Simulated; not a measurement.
# Scatterers in a linear Na chain, part 2 of 6

Aim: how strongly do single defects scatter electrons in this chain?

DFT LDA, plane waves, PAW; relaxation of a chain's period (the session's first sound run).

So far. Step 2 (Relaxing the period): The cell's length comes to 3.260 Å with no moment.

### Step 3. The wire at its relaxed period

This step: DFT LDA, plane waves, PAW; channels and complex bands of a perfect chain.

At the relaxed period the Bloch states of the perfect chain are found at each energy: those that move forward count the open channels, and those that decay describe how a disturbance dies away inside the wire itself. An energy step of 0.035 eV is under the 0.039 eV that the program asks for its thermal average at 300 K.

The input, input.yaml:

```yaml
crystal:
  lattice:
    - [7.5, 0.0, 0.0]
    - [0.0, 7.5, 0.0]
    - [0.0, 0.0, 3.2597363762]
  atoms:
    - { symbol: Na, position: [0.5, 0.5, 0.0] }
kpoints:
  mp_grid: { grid: [1, 1, 25] }
scf:
  occupations: { method: fermi_dirac, width: 0.05 }
hamiltonian:
  xc: lda
output:
  transmission:
    e_range: [-2, 2]
    de: 0.035
    kmesh: [1, 1]
    reduced_basis: true
    leads: [[0, 0]]
```

The run is started by

```
> dft run input.yaml --threads 4 --pin off --max-ram 8192MiB --backend cpu --events-out ev --progress --plain --runs-dir out
```

Numbers of over 12 decimals in the logs are rounded to 6 here.

What it wrote:

```text
[...]
Crystal: 1 atoms, lattice volume = 183.360 Å³
Basis set: ecut = 420 eV, 3587 PW (Γ)
Bands: 9, of which v1, the nominal top of the filled ones, is band 5 counted from 1 (4 counted from 0)
Symmetry: 16 space group operations
[...]
k-points: 13 of 25
[...]
SCF iter   1: F=—  HF=-1466.058561 eV  |F-HF|=—  |Δ(HF+E_count)|=         —  Δρ=2.65e-3  dr2=1.62e-2  ethr=1.77e-3  ⟨swp⟩=4.9  Hψ=727  notcnv=0
[...]
SCF iter   6: F=-1466.059287 eV  HF=-1466.059287 eV  |F-HF|=2.61e-11  |Δ(HF+E_count)|=   1.77e-9  Δρ=1.46e-7  dr2=5.78e-11  ethr=1.04e-10  ⟨swp⟩=2.2  Hψ=377  notcnv=0
SCF 1 converged in 6 iterations: F = -1466.059287 eV  dr2 = 5.78e-11
[...]
transmission: 5 of 30 steps passed
transmission: 10 of 30 steps passed
[...]
transmission: 30 of 30 steps passed
SCF converged after 6 iterations
Free energy (F): -1466.059287 eV
[...]
Internal energy: -1466.054239 eV  (E = F + TS)
E sigma→0 (E₀):  -1466.056763 eV
Entropy (-TS):   -0.005049 eV (-5.049 meV/atom)
Fermi energy:    -2.340176 eV
[...]
--- Band table (eV; the first three rows and the last of 13) ---
[...]
--- Transmission ---
  basis      : 497 plane waves across, 5 finite elements along
  points     : 1, standing for a mesh of 1 x 1
  filling    : by the input's occupations and mesh, since the crystals that have channels conduct as metals do. If one of these is a semiconductor, that mesh has misplaced its level
  energies   : 115 from -2.000000 to 1.990000 eV about the Fermi level, 0.035000 eV apart; the leads are filled to 0.000000 eV, and channels, transmission and decay are at -0.005000 eV
  crystal 0  : Na1, at the sites [0, 0], period 3.2597 Å: whole cells are its period
    offset         : up to 0.0000 Å between an atom of the period and one for which it stands
    filled         : 16.9 meV under the level at which it is neutral
    channels       : 1.000000e0 a spin
    conductance    : 1.3774e14 S/m² at 300 K; may be off by some 0.0 % by where its bands' edges are placed, 0.0 % from the distance to neutral
```

It took 4.2 s on 4 threads of Intel Xeon Platinum 8488C (Sapphire Rapids), shared host; peak memory 0.44 GiB; 14 s of CPU time.

This step gave:

| Property | Result |
| --- | --- |
| energy at zero smearing | -1466.0568 eV |
| channels at the energy nearest the Fermi level, one spin | 1 |
| conductance of the lead as this run defines it | 1.0000 G₀ |
| band gap | 0 eV |

Open channels of the lead, one spin against energy, zero at the Fermi level:

energy (eV), open channels of the lead, one spin and a bar:
```
   -0.915       0.00 
   -0.810       1.00 ##############################
   -0.705       1.00 ##############################
   -0.600       1.00 ##############################
   -0.495       1.00 ##############################
   -0.390       1.00 ##############################
   -0.285       1.00 ##############################
   -0.215       1.00 ##############################
   -0.110       1.00 ##############################
   -0.005       1.00 ##############################
    0.100       1.00 ##############################
    0.205       1.00 ##############################
    0.310       1.00 ##############################
    0.415       1.00 ##############################
    0.485       1.00 ##############################
    0.590       1.00 ##############################
    0.695       1.00 ##############################
    0.800       1.00 ##############################
    0.905       1.00 ##############################
    1.010       1.00 ##############################
    1.115       1.00 ##############################
    1.185       1.00 ##############################
    1.290       1.00 ##############################
    1.395       1.00 ##############################
    1.500       1.00 ##############################
    1.605       1.00 ##############################
    1.710       1.00 ##############################
    1.815       1.00 ##############################
    1.885       1.00 ##############################
```

The slowest values at each energy, most degenerate partners merged, listed up to 1.5 1/Å. The Im kz of the slowest decaying states by energy, zero at the Fermi level:

| energy (eV) | decay 1 (Å⁻¹) | decay 2 (Å⁻¹) | decay 3 (Å⁻¹) | decay 4 (Å⁻¹) |
| --- | --- | --- | --- | --- |
| -2.000 | 0.531 | 1.08 | 1.10 | 1.19 |
| -1.790 | 0.479 | 1.05 | 1.08 | 1.16 |
| -1.615 | 0.431 | 1.03 | 1.06 | 1.14 |
| -1.405 | 0.364 | 1.00 | 1.03 | 1.12 |
| -1.195 | 0.282 | 0.972 | 1.01 | 1.09 |
| -0.985 | 0.162 | 0.942 | 0.981 | 1.07 |
| -0.810 | 0.916 | 0.959 | 1.05 | 1.27 |
| -0.600 | 0.883 | 0.931 | 1.02 | 1.25 |
| -0.390 | 0.850 | 0.903 | 0.993 | 1.23 |
| -0.215 | 0.821 | 0.879 | 0.969 | 1.21 |
| -0.005 | 0.785 | 0.848 | 0.940 | 1.19 |
| 0.205 | 0.747 | 0.817 | 0.910 | 1.16 |
| 0.415 | 0.707 | 0.784 | 0.880 | 1.14 |
| 0.590 | 0.673 | 0.755 | 0.853 | 1.12 |
| 0.800 | 0.628 | 0.719 | 0.820 | 1.09 |
| 1.010 | 0.580 | 0.681 | 0.786 | 1.07 |
| 1.185 | 0.537 | 0.648 | 0.756 | 1.05 |
| 1.395 | 0.480 | 0.605 | 0.719 | 1.02 |
| 1.605 | 0.416 | 0.559 | 0.679 | 0.993 |
| 1.815 | 0.339 | 0.509 | 0.637 | 0.965 |

By hand: the program gives 1.3774 × 10^14 S/m² over the cell's cross-section of 56.25 Å² = 5.625 × 10^-19 m², so one cell conducts 7.748 × 10^-5 S. Divided by G0 = 2e²/h = 7.748 × 10^-5 S this is 1.000 G0, a resistance of 12.9 kΩ.

At the computed energy nearest the Fermi level there are 1 channel a spin, and the thermal average gives 1.000 G₀.

### Step 4. Relaxing the junction, 13 atoms, spin none, defect Li placed at the side, top site

This step: DFT LDA, plane waves, PAW; relaxation of a junction in a chain, ends held.

System of this step: linear Na chain, Li placed at the side, top site. The cell holds 13 atoms: 12 Na and 1 Li. Cell: a = 7.500 Å, b = 7.500 Å, c = 39.117 Å, α = 90.0°, β = 90.0°, γ = 90.0°. Regions: held atoms, 7 atoms (7 Na); free atoms, 6 atoms (5 Na and 1 Li). Vacuum lies along a and b. The structure's axis is c.

6 atoms at the defect are free to relax, while 7 stay where the perfect chain has them, so that the ends still repeat as a lead.

The input, input.yaml:

```yaml
crystal:
  lattice:
    - [7.5, 0.0, 0.0]
    - [0.0, 7.5, 0.0]
    - [0.0, 0.0, 39.1168365149]
  atoms:
    - { symbol: Na, position: [0.5, 0.5, 0.0] }
    - { symbol: Na, position: [0.5, 0.5, 0.083333333] }
    - { symbol: Na, position: [0.5, 0.5, 0.166666667] }
    - { symbol: Na, position: [0.5, 0.5, 0.25] }
    - { symbol: Na, position: [0.5, 0.5, 0.333333333] }
    - { symbol: Na, position: [0.5, 0.5, 0.416666667] }
    - { symbol: Na, position: [0.5, 0.5, 0.5] }
    - { symbol: Na, position: [0.5, 0.5, 0.583333333] }
    - { symbol: Na, position: [0.5, 0.5, 0.666666667] }
    - { symbol: Na, position: [0.5, 0.5, 0.75] }
    - { symbol: Na, position: [0.5, 0.5, 0.833333333] }
    - { symbol: Na, position: [0.5, 0.5, 0.916666667] }
    - { symbol: Li, position: [0.5, 0.88024, 0.5] }
kpoints:
  mp_grid: { grid: [1, 1, 2] }
scf:
  occupations: { method: fermi_dirac, width: 0.05 }
hamiltonian:
  xc: lda
relax:
  constraints: [{ sites: [0, 1, 2, 3, 9, 10, 11] }]
  f_tol: 0.03
  max_steps: 40
```

What it wrote:

```text
[...]
Crystal: 13 atoms, lattice volume = 2200.322 Å³
Basis set: ecut = 420 eV, 43115 PW (Γ)
Bands: 69, of which v1, the nominal top of the filled ones, is band 56 counted from 1 (55 counted from 0)
Symmetry: 4 space group operations
[...]
k-points: 2
[...]
SCF iter   1: F=—  HF=-17793.758871 eV  |F-HF|=—  |Δ(HF+E_count)|=         —  Δρ=3.00e-3  dr2=2.36e0  ethr=1.77e-3  ⟨swp⟩=23.0  Hψ=862  notcnv=0  defer=1
[...]
SCF iter   6: F=-17793.564820 eV  HF=-17793.564821 eV  |F-HF|=7.54e-7  |Δ(HF+E_count)|=   2.37e-6  Δρ=1.05e-5  dr2=2.89e-6  ethr=2.03e-8  ⟨swp⟩=5.0  Hψ=400  notcnv=0
SCF 1 converged in 6 iterations: F = -17793.564820 eV  dr2 = 2.89e-6
[...]
relax step   1: F+E_penalty+E_count = -17793.56481985 eV  Δ(F+E_penalty+E_count) = +0.000e0 eV  max|allowed force component| = 3.288e-1 eV/Å  Δτ_max = 0.0000 Å  (6 SCF iters, dr2 threshold 2.25e-5 eV, accepted)
[...]
SCF iter   4: F=-17793.609492 eV  HF=-17793.609493 eV  |F-HF|=1.23e-6  |Δ(HF+E_count)|=   7.99e-7  Δρ=8.15e-6  dr2=1.45e-6  ethr=6.09e-9  ⟨swp⟩=5.0  Hψ=494  notcnv=0
SCF 2 converged in 4 iterations: F = -17793.609492 eV  dr2 = 1.45e-6
relax step   2: F+E_penalty+E_count = -17793.60949212 eV  Δ(F+E_penalty+E_count) = -4.467e-2 eV  max|allowed force component| = 2.617e-1 eV/Å  Δτ_max = 0.1575 Å  (4 SCF iters, dr2 threshold 6.76e-6 eV, accepted)
SCF iter   1: F=—  HF=-17793.672632 eV  |F-HF|=—  |Δ(HF+E_count)|=         —  Δρ=4.88e-4  dr2=4.99e-3  ethr=7.23e-5  ⟨swp⟩=6.5  Hψ=452  notcnv=0  defer=3
[...]
SCF iter   4: F=-17793.671827 eV  HF=-17793.671828 eV  |F-HF|=1.79e-6  |Δ(HF+E_count)|=   3.96e-6  Δρ=9.74e-6  dr2=2.02e-6  ethr=3.86e-9  ⟨swp⟩=5.0  Hψ=472  notcnv=0
SCF 3 converged in 4 iterations: F = -17793.671827 eV  dr2 = 2.02e-6
relax step   3: F+E_penalty+E_count = -17793.67182670 eV  Δ(F+E_penalty+E_count) = -6.233e-2 eV  max|allowed force component| = 1.664e-1 eV/Å  Δτ_max = 0.1933 Å  (4 SCF iters, dr2 threshold 4.28e-6 eV, accepted)
[... from here on, the SCF cycles and remarks between the steps are left out ...]
relax step   4: F+E_penalty+E_count = -17793.73798424 eV  Δ(F+E_penalty+E_count) = -6.616e-2 eV  max|allowed force component| = 1.011e-1 eV/Å  Δτ_max = 0.1945 Å  (4 SCF iters, dr2 threshold 1.12e-5 eV, accepted)
relax step   5: F+E_penalty+E_count = -17793.80645485 eV  Δ(F+E_penalty+E_count) = -6.847e-2 eV  max|allowed force component| = 8.726e-2 eV/Å  Δτ_max = 0.1952 Å  (4 SCF iters, dr2 threshold 3.77e-6 eV, accepted)
relax step   6: F+E_penalty+E_count = -17793.85665076 eV  Δ(F+E_penalty+E_count) = -5.020e-2 eV  max|allowed force component| = 5.561e-2 eV/Å  Δτ_max = 0.1942 Å  (5 SCF iters, dr2 threshold 2.81e-6 eV, accepted)
relax step   7: F+E_penalty+E_count = -17793.87853955 eV  Δ(F+E_penalty+E_count) = -2.189e-2 eV  max|allowed force component| = 4.719e-2 eV/Å  Δτ_max = 0.2000 Å  (5 SCF iters, dr2 threshold 1.26e-6 eV, accepted)
relax step   8: F+E_penalty+E_count = -17793.89559836 eV  Δ(F+E_penalty+E_count) = -1.706e-2 eV  max|allowed force component| = 1.957e-2 eV/Å  Δτ_max = 0.1952 Å  (5 SCF iters, dr2 threshold 9.04e-7 eV, accepted)
relax step   9: F+E_penalty+E_count = -17793.89559843 eV  Δ(F+E_penalty+E_count) = -7.365e-8 eV  max|allowed force component| = 1.956e-2 eV/Å  Δτ_max = 0.0000 Å  (2 SCF iters, accepted)
relax step  10: F+E_penalty+E_count = -17793.90334413 eV  Δ(F+E_penalty+E_count) = -7.746e-3 eV  max|allowed force component| = 1.881e-2 eV/Å  Δτ_max = 0.1951 Å  (6 SCF iters, accepted)
relax step  11: F+E_penalty+E_count = -17793.90657065 eV  Δ(F+E_penalty+E_count) = -3.227e-3 eV  max|allowed force component| = 2.337e-2 eV/Å  Δτ_max = 0.1951 Å  (6 SCF iters, accepted)
SCF iter   1: F=—  HF=-17793.908141 eV  |F-HF|=—  |Δ(HF+E_count)|=         —  Δρ=2.59e-4  dr2=1.77e-3  ethr=2.15e-5  ⟨swp⟩=5.5  Hψ=381  notcnv=0  defer=4
[...]
SCF iter   5: F=-17793.907568 eV  HF=-17793.907568 eV  |F-HF|=6.32e-8  |Δ(HF+E_count)|=   1.72e-8  Δρ=1.91e-6  dr2=6.16e-8  ethr=9.01e-11  ⟨swp⟩=6.0  Hψ=499  notcnv=0
SCF 12 converged in 5 iterations: F = -17793.907568 eV  dr2 = 6.16e-8
relax step  12: F+E_penalty+E_count = -17793.90756828 eV  Δ(F+E_penalty+E_count) = -9.976e-4 eV  max|allowed force component| = 1.595e-2 eV/Å  Δτ_max = 0.0818 Å  (5 SCF iters, accepted)
SCF converged after 5 iterations
Free energy (F): -17793.907568 eV
[...]
Internal energy: -17793.869770 eV  (E = F + TS)
E sigma→0 (E₀):  -17793.888669 eV
Entropy (-TS):   -0.037799 eV (-2.908 meV/atom)
Fermi energy:    -2.137825 eV
[...]
--- Forces (eV/Å), atoms counted from 1 ---
  atom   1  Na     0.00000000     0.00001122     0.00000000
  atom   2  Na     0.00000000     0.00044313    -0.00220635
  atom   3  Na    -0.00000000    -0.00531832     0.00447905
  atom   4  Na     0.00000000     0.00822943     0.12667263
  atom   5  Na     0.00000000     0.00145834    -0.00276931
  atom   6  Na     0.00000000    -0.00645616     0.00088801
  atom   7  Na     0.00000000    -0.01269046     0.00000000
  atom   8  Na     0.00000000    -0.00645616    -0.00088801
  atom   9  Na     0.00000000     0.00145834     0.00276931
  atom  10  Na     0.00000000     0.00822943    -0.12667263
  atom  11  Na     0.00000000    -0.00531832    -0.00447905
  atom  12  Na     0.00000000     0.00044313     0.00220635
  atom  13  Li     0.00000000     0.01594676     0.00000000
  max |Σ_I F_I| component: 1.96e-5 eV/Å
--- Relaxed structure (12 steps of the walk, 12 accepted, 0 SCFs on fresh bases) ---
  F+E_penalty+E_count = -17793.90756828 eV   max|allowed force component| = 1.595e-2 eV/Å
  atoms:
    - { symbol: Na, position: [0.5, 0.5, 0.0] }
    - { symbol: Na, position: [0.5, 0.5, 0.083333] }
    - { symbol: Na, position: [0.5, 0.5, 0.166666667] }
    - { symbol: Na, position: [0.5, 0.5, 0.250000] }
    - { symbol: Na, position: [0.5, 0.380804, 0.337418] }
    - { symbol: Na, position: [0.5, 0.638670, 0.413889] }
    - { symbol: Na, position: [0.5, 0.382189, 0.500000] }
    - { symbol: Na, position: [0.5, 0.638670, 0.586111] }
    - { symbol: Na, position: [0.5, 0.380804, 0.662582] }
    - { symbol: Na, position: [0.5, 0.5, 0.750000] }
    - { symbol: Na, position: [0.5, 0.5, 0.833333] }
    - { symbol: Na, position: [0.5, 0.5, 0.916666667] }
    - { symbol: Li, position: [0.5, 0.791841, 0.500000] }
```

Run time: 26 s. Hardware: 4 threads; peak memory 1.7 GiB; 95 s of CPU time.

Relaxation path:

| step | energy less that of the first step (eV) | largest force component (eV/Å) |
| --- | --- | --- |
| 1 | 0.0000 | 0.3288 |
| 2 | -0.0447 | 0.2617 |
| 3 | -0.1070 | 0.1664 |
| 4 | -0.1732 | 0.1011 |
| 5 | -0.2416 | 0.0873 |
| 6 | -0.2918 | 0.0556 |
| 7 | -0.3137 | 0.0472 |
| 8 | -0.3308 | 0.0196 |
| 9 | -0.3308 | 0.0196 |
| 10 | -0.3385 | 0.0188 |
| 11 | -0.3418 | 0.0234 |
| 12 | -0.3427 | 0.0159 |

Forces are held to the 4 operations that the run works with; a distortion that breaks them can't arise in this run.

The atoms that moved most (Å):

| atom | dx | dy | dz | length |
| --- | --- | --- | --- | --- |
| Na8 | 0.000 | 1.040 | 0.109 | 1.046 |
| Na6 | 0.000 | 1.040 | -0.109 | 1.046 |
| Na9 | 0.000 | -0.894 | -0.160 | 0.908 |
| Na5 | 0.000 | -0.894 | 0.160 | 0.908 |
| Na7 | 0.000 | -0.884 | 0.000 | 0.884 |
| Li13 | 0.000 | -0.663 | 0.000 | 0.663 |

Numbers from this step:

```yaml
energy_at_zero_smearing: -17793.8887 eV
```

The largest force component on a free atom ends at 0.016 eV/Å, under the limit of 0.03. Li ends nearest to Na at 3.07 Å. 5 atoms of the wire itself, hydrogen apart, moved by over 0.45 Å, up to 1.05 Å.

(Continued in part 3 of 6.)

[Logs are printed without paths, hosts, clocks, repeated set-up lines and the standing remarks that a program may print on its own settings, such as how far it seeks lower states.]

[Hosts, paths, dates, database ids (printed as entryN), source tags and the programs' standing remarks are cut or masked in the printed files.]
